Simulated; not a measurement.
# GeS2 monolayer (2H): energy less the reference against strain, fitted and tested on a withheld row

System: GeS2 monolayer (2H), 1 Ge and 2 S in the cell.

Method: DFT PBE, scalar-relativistic, plane waves, PAW; PAW set soft_1. Settings shared by all rows: cutoff 420 eV, 15×15×1 k-mesh. The width is clamped, so the contraction across the strain that a free sheet shows is left out. The starting cell was built on a prototype and not taken from a measurement. Only the zone centre was solved, so an instability at another wavevector cannot show here.

Energies are extrapolated to zero smearing, and E0 is that at rest; imaginary frequencies occur in the series; the cell is clamped and the atoms are relaxed; all runs use 15×15×1 k points and Methfessel-Paxton smearing of 0.2 eV.

Computed values, one withheld:

| strain (%) | energy less the reference (meV/atom) |
| --- | --- |
| -3 | 9.17 |
| -2 | 4.05 |
| -1 | 1.03 |
| 0 | 0.00 |
| 1 | 0.89 |
| 2 | 3.59 |
| 3 | 8.01 |
| 4 | 14.06 |
| 5 | ? |

What energy less the reference should the row at strain = 5 % hold? Fit a suitable law to the other rows.

**Law.** Counted from rest, the energy starts with the square of the strain, and a cubic term holds the first anharmonic part. In symbols, E = c2 x² + c3 x³, x in %, with energy less the reference in meV/atom.

**Fit.** Least squares on 7 rows gives c2 = 0.95798 and c3 = -0.020456.

| strain (%) | computed | fit | computed − fit |
| --- | --- | --- | --- |
| -3 | 9.17 | 9.174 | -0.004 |
| -2 | 4.05 | 3.996 | 0.054 |
| -1 | 1.03 | 0.978 | 0.052 |
| 1 | 0.89 | 0.938 | -0.048 |
| 2 | 3.59 | 3.668 | -0.078 |
| 3 | 8.01 | 8.070 | -0.060 |
| 4 | 14.06 | 14.018 | 0.042 |

The cubic term is negative, so stretching costs less than compression of the same size.

**Prediction.** At strain = 5 % the law predicts 21.393 meV/atom. The computed value is 21.62 meV/atom, 0.227 above the prediction. The row lies beyond the fitted rows, so this is an extrapolation. The miss is 4.3 times the rms residual of the fit, 0.052.

So the prediction fails: the law follows the fitted rows but not this one.

Measured cost of this study's runs, whether or not they are used above (PBE, GeS2, 3 atoms, k-mesh 15×15×1, cutoff 420 eV), all on 4 threads of Arm Neoverse V1, shared host:

| run | runs | wall time |
| --- | --- | --- |
| cell relaxation | 2 | 23 to 31 s each |
| DFPT phonons | 9 | 42 to 78 s each |
| relaxation of atoms | 8 | 34 to 47 s each |

[Hosts, paths, dates, database ids (printed as entryN), source tags and the programs' standing remarks are cut or masked in the printed files.]
